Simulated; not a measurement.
# Br on Au(110), hollow start, 2x2 cell: work function, bands and core levels, part 3 of 4

What would XPS and UPS show for Br on Au(110), hollow start, 2x2 cell? Spin–orbit coupling is left out of the bands throughout.

DFT, PBE, plane-wave PAW, scalar-relativistic; PAW set soft_1 (the session's first sound run).

So far, work function, upper face (eV): step 2 (the clean face) 4.98; step 3 (relaxing the atoms) 5.46.

**4. Layer-resolved bands, DOS and potential (continued)**

Regions along c: top from 12.7 to 19.5 Å, middle from 10.0 to 12.7 Å, bottom from 3.5 to 10.0 Å.

The largest force component on a free atom is 0.022 eV/Å, so the atoms are at rest for these settings too. At the Fermi level the DOS is 7.69 states/eV a cell.

**5. Z+1 stand-in on atom 3**

System of this step: HgAu19Br. The cell holds 21 atoms: 1 Br, 19 Au and 1 Hg. Its edges and angles: a = 8.320 Å, b = 5.883 Å, c = 22.633 Å, α = 90.0°, β = 90.0°, γ = 90.0°. It derives from Au. Regions: ad, 1 atom (1 Br); L1, 4 atoms (3 Au and 1 Hg); L2, 4 atoms (4 Au); L3, 4 atoms (4 Au); rest, 8 atoms (8 Au). Vacuum lies along c.

An atom with a screened core hole acts much like the next element, so total energies with that element on different sites give core-level shifts.

Input file input.yaml:

```yaml
crystal:
  lattice:
    - [8.32, 0.0, 0.0]
    - [0.0, 5.8831284195, 0.0]
    - [0.0, 0.0, 22.6331284195]
  atoms:
    - { symbol: Br, position: [0.5017771828, 0.25, 0.6837717725] }
    - { symbol: Au, position: [8.52484e-05, -0.0010275786, 0.586521255] }
    - { symbol: Hg, position: [0.5000348925, -0.008118398, 0.5905476777] }
    - { symbol: Au, position: [8.52484e-05, 0.5010275786, 0.586521255] }
    - { symbol: Au, position: [0.5000348925, 0.508118398, 0.5905476777] }
    - { symbol: Au, position: [0.2496602334, 0.25, 0.5287681754] }
    - { symbol: Au, position: [0.7504735825, 0.25, 0.5287323878] }
    - { symbol: Au, position: [0.2531633506, 0.75, 0.529461366] }
    - { symbol: Au, position: [0.7470447099, 0.75, 0.5294241463] }
    - { symbol: Au, position: [0.0, 0.0, 0.461339856] }
    - { symbol: Au, position: [0.5, 0.0, 0.461339856] }
    - { symbol: Au, position: [0.0, 0.5, 0.461339856] }
    - { symbol: Au, position: [0.5, 0.5, 0.461339856] }
    - { symbol: Au, position: [0.25, 0.25, 0.396356259] }
    - { symbol: Au, position: [0.75, 0.25, 0.396356259] }
    - { symbol: Au, position: [0.25, 0.75, 0.396356259] }
    - { symbol: Au, position: [0.75, 0.75, 0.396356259] }
    - { symbol: Au, position: [0.0, 0.0, 0.331372661] }
    - { symbol: Au, position: [0.5, 0.0, 0.331372661] }
    - { symbol: Au, position: [0.0, 0.5, 0.331372661] }
    - { symbol: Au, position: [0.5, 0.5, 0.331372661] }
kpoints:
  mp_grid: { grid: [6, 6, 1] }
scf:
  occupations: { method: fermi_dirac, width: 0.05 }
  n_extra_bands: 18
hamiltonian:
  xc: pbe
  pseudopotentials: { kind: paw, paw: { folder: soft_1 } }
output:
  forces: true
  write_potential: true
  volumetric_format: []
efield:
  axis: 3
  dipole_correction: true
```

Command:

```sh
$ dft run input.yaml --threads 8 --pin off --max-ram 40960MiB --backend cuda --events-out ev --progress --plain --runs-dir out
```

Numbers of over 12 decimals in the logs are rounded to 6 here.

The program printed:

```text
[...]
Crystal: 21 atoms, lattice volume = 1107.838 Å³
Basis set: ecut = 420 eV, 21583 PW (Γ), exchange–correlation on 120×80×320 points (8 copies of the dense FFT grid, shifted against one another)
Bands: 212, of which v1, the nominal top of the filled ones, is band 194 counted from 1 (193 counted from 0)
Symmetry: 1 space group operations
[...]
k-points: 20 of 36 (time reversal used)
[...]
SCF iter   1: F=—  HF=-266471.911867 eV  |F-HF|=—  |Δ(HF+E_count)|=         —  Δρ=3.48e-2  dr2=1.82e1  ethr=3.10e-3  p=0.000 e·Å  D=6.65e-7 V/Å  ΔV_dip=-0.00 eV  dr2_dipole=1.08e-4  V_vac-E_F(+/−)=4.32/4.32 eV  ⟨swp⟩=6.4  Hψ=17234  notcnv=0  defer=21
[...]
SCF iter   5: F=—  HF=-266467.244117 eV  |F-HF|=—  |Δ(HF+E_count)|=   2.87e-3  Δρ=3.56e-4  dr2=1.45e-3  ethr=7.14e-6  p=-0.074 e·Å  D=-1.21e-2 V/Å  ΔV_dip=0.27 eV  dr2_dipole=8.47e-6  V_vac-E_F(+/−)=5.27/5.00 eV  ⟨swp⟩=2.0  Hψ=6352  notcnv=0  defer=147
[...]
SCF 1 converged in 10 iterations: F = -266467.243412 eV  dr2 = 1.43e-8
[...]
SCF converged after 10 iterations
[...]
```

Wall time 5.4 s (1 × NVIDIA GB200 with 8 threads of Arm Neoverse V2, shared host); peak memory 1.8 GiB.

Numbers from this step:

```
free energy             : -266467.2434 eV
energy at zero smearing : -266467.2084 eV
smearing term TS        : 0.07002 eV
Fermi energy            : 2.979 eV
symmetry operations     : 1
```

**6. Z+1 stand-in on atom 4**

System of this step: HgAu19Br. The cell holds 21 atoms: 1 Br, 19 Au and 1 Hg. Cell: a = 8.320 Å, b = 5.883 Å, c = 22.633 Å, α = 90.0°, β = 90.0°, γ = 90.0°. It derives from Au. Regions: ad, 1 atom (1 Br); L1, 4 atoms (3 Au and 1 Hg); L2, 4 atoms (4 Au); L3, 4 atoms (4 Au); rest, 8 atoms (8 Au). Vacuum lies along c.

The same swap on atom 4.

Edit input.yaml of step 5 so:

```diff
@@ -8,4 +8,4 @@
     - { symbol: Au, position: [8.52484e-05, -0.0010275786, 0.586521255] }
-    - { symbol: Hg, position: [0.5000348925, -0.008118398, 0.5905476777] }
-    - { symbol: Au, position: [8.52484e-05, 0.5010275786, 0.586521255] }
+    - { symbol: Au, position: [0.5000348925, -0.008118398, 0.5905476777] }
+    - { symbol: Hg, position: [8.52484e-05, 0.5010275786, 0.586521255] }
     - { symbol: Au, position: [0.5000348925, 0.508118398, 0.5905476777] }
```

The program printed:

```text
[...]
Crystal: 21 atoms, lattice volume = 1107.838 Å³
Basis set: ecut = 420 eV, 21583 PW (Γ), exchange–correlation on 120×80×320 points (8 copies of the dense FFT grid, shifted against one another)
Bands: 212, of which v1, the nominal top of the filled ones, is band 194 counted from 1 (193 counted from 0)
Symmetry: 1 space group operations
[...]
k-points: 20 of 36 (time reversal used)
[...]
SCF iter   1: F=—  HF=-266472.070302 eV  |F-HF|=—  |Δ(HF+E_count)|=         —  Δρ=3.47e-2  dr2=1.82e1  ethr=3.10e-3  p=0.000 e·Å  D=7.50e-7 V/Å  ΔV_dip=-0.00 eV  dr2_dipole=2.00e-3  V_vac-E_F(+/−)=4.33/4.33 eV  ⟨swp⟩=6.3  Hψ=17038  notcnv=0  defer=24
[...]
SCF iter   5: F=—  HF=-266467.391835 eV  |F-HF|=—  |Δ(HF+E_count)|=   2.78e-3  Δρ=3.93e-4  dr2=1.87e-3  ethr=7.25e-6  p=-0.102 e·Å  D=-1.67e-2 V/Å  ΔV_dip=0.38 eV  dr2_dipole=8.06e-6  V_vac-E_F(+/−)=5.36/4.99 eV  ⟨swp⟩=2.0  Hψ=6386  notcnv=0  defer=149
[...]
SCF 1 converged in 10 iterations: F = -266467.392041 eV  dr2 = 2.73e-8
[...]
SCF converged after 10 iterations
[...]
```

Wall time 4.5 s (1 × NVIDIA GB200 with 8 threads); peak memory 1.8 GiB.

This step gave:

| Item | Value |
| --- | --- |
| free energy | -266467.3920 eV |
| energy at zero smearing | -266467.3645 eV |
| smearing term TS | 0.05504 eV |
| Fermi energy | 2.946 eV |

**7. Z+1 stand-in on atom 10**

System of this step: HgAu19Br. The cell holds 21 atoms: 1 Br, 19 Au and 1 Hg. Cell: a = 8.320 Å, b = 5.883 Å, c = 22.633 Å, α = 90.0°, β = 90.0°, γ = 90.0°. It derives from Au. Regions: ad, 1 atom (1 Br); L1, 4 atoms (4 Au); L2, 4 atoms (4 Au); L3, 4 atoms (1 Hg and 3 Au); rest, 8 atoms (8 Au). Vacuum lies along c.

The same swap on atom 10.

Edit input.yaml of step 6 so:

```diff
@@ -9,3 +9,3 @@
     - { symbol: Au, position: [0.5000348925, -0.008118398, 0.5905476777] }
-    - { symbol: Hg, position: [8.52484e-05, 0.5010275786, 0.586521255] }
+    - { symbol: Au, position: [8.52484e-05, 0.5010275786, 0.586521255] }
     - { symbol: Au, position: [0.5000348925, 0.508118398, 0.5905476777] }
@@ -15,3 +15,3 @@
     - { symbol: Au, position: [0.7470447099, 0.75, 0.5294241463] }
-    - { symbol: Au, position: [0.0, 0.0, 0.461339856] }
+    - { symbol: Hg, position: [0.0, 0.0, 0.461339856] }
     - { symbol: Au, position: [0.5, 0.0, 0.461339856] }
```

The program printed:

```text
[...]
Crystal: 21 atoms, lattice volume = 1107.838 Å³
Basis set: ecut = 420 eV, 21583 PW (Γ), exchange–correlation on 120×80×320 points (8 copies of the dense FFT grid, shifted against one another)
Bands: 212, of which v1, the nominal top of the filled ones, is band 194 counted from 1 (193 counted from 0)
Symmetry: 1 space group operations
[...]
k-points: 20 of 36 (time reversal used)
[...]
SCF iter   1: F=—  HF=-266471.662152 eV  |F-HF|=—  |Δ(HF+E_count)|=         —  Δρ=3.46e-2  dr2=1.86e1  ethr=3.10e-3  p=0.000 e·Å  D=1.09e-6 V/Å  ΔV_dip=-0.00 eV  dr2_dipole=1.54e-1  V_vac-E_F(+/−)=4.35/4.35 eV  ⟨swp⟩=6.2  Hψ=17061  notcnv=0  defer=32
[...]
SCF iter   5: F=—  HF=-266466.991827 eV  |F-HF|=—  |Δ(HF+E_count)|=   9.98e-4  Δρ=3.87e-4  dr2=1.21e-3  ethr=7.73e-6  p=-0.127 e·Å  D=-2.07e-2 V/Å  ΔV_dip=0.47 eV  dr2_dipole=1.23e-6  V_vac-E_F(+/−)=5.46/4.99 eV  ⟨swp⟩=2.3  Hψ=6625  notcnv=0  defer=147
[...]
SCF 1 converged in 10 iterations: F = -266466.991933 eV  dr2 = 1.89e-8
[...]
SCF converged after 10 iterations
[...]
```

Elapsed: 5.7 s, on 1 × NVIDIA GB200 with 8 threads; peak memory 1.8 GiB.

Numbers from this step:

| Quantity | Value |
| --- | --- |
| free energy | -266466.9919 eV |
| energy at zero smearing | -266466.9616 eV |
| smearing term TS | 0.06064 eV |
| Fermi energy | 2.896 eV |

**8. Shifts from the Z+1 runs**

An atom with a screened core hole acts like the next element, so the difference of two such total energies is the shift between the two sites; positive is more bound. Shifts count from the last listed atom of each element.

```tsv
atom	region	replaced by	shell meant	free energy (eV)	shift (eV)
Au3	layer 1	Hg	4f	-266467.243	-0.25
Au4	layer 1	Hg	4f	-266467.392	-0.40
Au10	layer 3	Hg	4f	-266466.992	+0.00
```

The stand-in's nearest image is 5.9 Å away. The method gives no absolute levels and the same shift for every shell of an atom.

**9. Constant-energy maps**

System of this step: Au20Br. The cell holds 21 atoms: 1 Br and 20 Au. Cell: a = 8.320 Å, b = 5.883 Å, c = 22.633 Å, α = 90.0°, β = 90.0°, γ = 90.0°. It derives from Au. How the cell was made: adsorbate; added: Br; site: hollow; coverage 0.25 monolayer; cell: 2x2; on one face. Regions: ad, 1 atom (1 Br); L1, 4 atoms (4 Au); L2, 4 atoms (4 Au); L3, 4 atoms (4 Au); rest, 8 atoms (8 Au). Vacuum lies along c.

Analysers record intensity over the zone at fixed energy, so the same weights are taken on a square grid of wave vectors.

Edit input.yaml of step 7 so:

```diff
@@ -15,3 +15,3 @@
     - { symbol: Au, position: [0.7470447099, 0.75, 0.5294241463] }
-    - { symbol: Hg, position: [0.0, 0.0, 0.461339856] }
+    - { symbol: Au, position: [0.0, 0.0, 0.461339856] }
     - { symbol: Au, position: [0.5, 0.0, 0.461339856] }
@@ -31,3 +31,3 @@
   occupations: { method: fermi_dirac, width: 0.05 }
-  n_extra_bands: 18
+  n_extra_bands: 29
 hamiltonian:
@@ -39,2 +39,19 @@
   volumetric_format: []
+  eigenstates:
+    kpoints:
+      - [0.2468, -0.2396996, 0.0]
+      - [0.3929, -0.2396996, 0.0]
+      - [-0.461, -0.2396996, 0.0]
+      - [-0.3149, -0.2396996, 0.0]
+      - [-0.1688, -0.2396996, 0.0]
+      - [-0.0227, -0.2396996, 0.0]
+      # [... 161 more points ...]
+      - [-0.1461, 0.0, 0.0]
+      - [0.0, 0.0, 0.0]
+    e_range: [-3.0, 1.5]
+    unfold:
+      supercell_matrix: [[2, 0, 0], [0, 2, 0], [0, 0, 1]]
+      layers:
+        axis: 3
+        edges: [0.154641, 0.441184, 0.441284, 0.559903, 0.560003, 0.860502]
 efield:
```

The program printed:

```text
[...]
Crystal: 21 atoms, lattice volume = 1107.838 Å³
Basis set: ecut = 420 eV, 21583 PW (Γ), exchange–correlation on 120×80×320 points (8 copies of the dense FFT grid, shifted against one another)
Bands: 223, of which v1, the nominal top of the filled ones, is band 194 counted from 1 (193 counted from 0)
Symmetry: 2 space group operations
[...]
k-points: 16 of 36 (time reversal used)
[...]
SCF iter   1: F=—  HF=-265807.578270 eV  |F-HF|=—  |Δ(HF+E_count)|=         —  Δρ=3.54e-2  dr2=1.87e1  ethr=3.10e-3  p=0.000 e·Å  D=9.08e-7 V/Å  ΔV_dip=-0.00 eV  dr2_dipole=1.60e-1  V_vac-E_F(+/−)=4.38/4.38 eV  ⟨swp⟩=6.5  Hψ=14017  notcnv=0  defer=68
[...]
SCF iter   6: F=—  HF=-265802.740644 eV  |F-HF|=—  |Δ(HF+E_count)|=   6.21e-3  Δρ=1.05e-4  dr2=1.80e-4  ethr=3.12e-7  p=-0.129 e·Å  D=-2.12e-2 V/Å  ΔV_dip=0.48 eV  dr2_dipole=1.00e-5  V_vac-E_F(+/−)=5.48/5.00 eV  ⟨swp⟩=2.8  Hψ=6769  notcnv=0  defer=290
[...]
SCF iter   8: F=—  HF=-265802.735214 eV  |F-HF|=—  |Δ(HF+E_count)|=   6.99e-3  Δρ=1.08e-5  dr2=1.09e-6  ethr=4.94e-9  p=-0.128 e·Å  D=-2.09e-2 V/Å  ΔV_dip=0.47 eV  dr2_dipole=4.27e-8  V_vac-E_F(+/−)=5.48/5.01 eV  ⟨swp⟩=2.1  Hψ=5542  notcnv=0  defer=290
[...]
SCF 1 converged in 10 iterations: F = -265802.735216 eV  dr2 = 1.98e-8
[...]
SCF converged after 10 iterations
[...]
```

It took 27 s on 1 × NVIDIA GB200 with 8 threads; peak memory 15 GiB.

This step gave:

| Property | Result |
| --- | --- |
| free energy | -265802.7352 eV |
| energy at zero smearing | -265802.7034 eV |
| smearing term TS | 0.06353 eV |
| Fermi energy | 2.862 eV |
| symmetry operations | 2 |

A(k, E = +0.00 eV), top over kx and ky. Zero: Fermi level; centre [0, 0, 0]; axes [1, 0, 0], [0, 1, 0].

Values in eV⁻¹, 12 rows by 16 columns, each cell a mean:
```
0.206 0.225 0.192 0.256 0.183 0.214 0.218 0.145 0.145 0.218 0.214 0.183 0.256 0.192 0.225 0.206
0.260 0.244 0.241 0.197 0.240 0.238 0.240 0.362 0.362 0.240 0.238 0.240 0.197 0.241 0.244 0.260
0.156 0.204 0.208 0.278 0.236 0.201 0.173 0.148 0.148 0.173 0.201 0.236 0.278 0.208 0.204 0.156
0.208 0.170 0.253 0.279 0.258 0.172 0.212 0.206 0.206 0.212 0.172 0.258 0.279 0.253 0.170 0.208
0.148 0.250 0.285 0.300 0.291 0.263 0.168 0.117 0.117 0.168 0.263 0.291 0.300 0.285 0.250 0.148
0.149 0.252 0.347 0.255 0.381 0.261 0.186 0.117 0.117 0.186 0.261 0.381 0.255 0.347 0.252 0.149
0.149 0.252 0.347 0.255 0.381 0.261 0.186 0.117 0.117 0.186 0.261 0.381 0.255 0.347 0.252 0.149
0.148 0.250 0.285 0.300 0.291 0.263 0.168 0.117 0.117 0.168 0.263 0.291 0.300 0.285 0.250 0.148
0.208 0.170 0.253 0.279 0.258 0.172 0.212 0.206 0.206 0.212 0.172 0.258 0.279 0.253 0.170 0.208
0.156 0.204 0.208 0.278 0.236 0.201 0.173 0.148 0.148 0.173 0.201 0.236 0.278 0.208 0.204 0.156
0.260 0.244 0.241 0.197 0.240 0.238 0.240 0.362 0.362 0.240 0.238 0.240 0.197 0.241 0.244 0.260
0.206 0.225 0.192 0.256 0.183 0.214 0.218 0.145 0.145 0.218 0.214 0.183 0.256 0.192 0.225 0.206
```
Columns: kx (Å⁻¹) from -1.32 to 1.32; rows upwards: ky (Å⁻¹) from -1.32 to 1.32.

A(k, E = -0.50 eV), top over kx and ky. Zero: Fermi level; centre [0, 0, 0]; axes [1, 0, 0], [0, 1, 0].

Values in eV⁻¹, 12 rows by 16 columns, each cell a mean:
```
0.274 0.266 0.252 0.289 0.261 0.248 0.262 0.343 0.343 0.262 0.248 0.261 0.289 0.252 0.266 0.274
0.315 0.291 0.231 0.183 0.217 0.283 0.316 0.324 0.324 0.316 0.283 0.217 0.183 0.231 0.291 0.315
0.250 0.238 0.241 0.322 0.262 0.248 0.247 0.238 0.238 0.247 0.248 0.262 0.322 0.241 0.238 0.250
0.181 0.152 0.303 0.356 0.340 0.165 0.167 0.240 0.240 0.167 0.165 0.340 0.356 0.303 0.152 0.181
0.270 0.272 0.300 0.340 0.318 0.284 0.262 0.259 0.259 0.262 0.284 0.318 0.340 0.300 0.272 0.270
0.218 0.329 0.396 0.368 0.412 0.374 0.230 0.208 0.208 0.230 0.374 0.412 0.368 0.396 0.329 0.218
0.218 0.329 0.396 0.368 0.412 0.374 0.230 0.208 0.208 0.230 0.374 0.412 0.368 0.396 0.329 0.218
0.270 0.272 0.300 0.340 0.318 0.284 0.262 0.259 0.259 0.262 0.284 0.318 0.340 0.300 0.272 0.270
0.181 0.152 0.303 0.356 0.340 0.165 0.167 0.240 0.240 0.167 0.165 0.340 0.356 0.303 0.152 0.181
0.250 0.238 0.241 0.322 0.262 0.248 0.247 0.238 0.238 0.247 0.248 0.262 0.322 0.241 0.238 0.250
0.315 0.291 0.231 0.183 0.217 0.283 0.316 0.324 0.324 0.316 0.283 0.217 0.183 0.231 0.291 0.315
0.274 0.266 0.252 0.289 0.261 0.248 0.262 0.343 0.343 0.262 0.248 0.261 0.289 0.252 0.266 0.274
```
Columns: kx (Å⁻¹) from -1.32 to 1.32; rows upwards: ky (Å⁻¹) from -1.32 to 1.32.

Levels are drawn here with a half width of 0.2 eV, so heights of A(k,E) don't compare between steps with other widths.

In the map at +0.00 eV the intensity peaks 0.99 Å⁻¹ from the map's centre (the map runs past the first zone), and 79 % of the points pass 30 % of that peak; the grid step of 0.11 Å⁻¹ is coarse against sharp contours.

[end of part 3 of 4]

[Logs are printed without paths, hosts, clocks, repeated set-up lines and the standing remarks that a program may print on its own settings, such as how far it seeks lower states.]

[Hosts, paths, dates, database ids (printed as entryN), source tags and the programs' standing remarks are cut or masked in the printed files.]

[Maps of the electrostatic potential energy from the program leave out the sawtooth potential of an applied field or a dipole correction, so their vacuum need not be flat; work functions include it.]
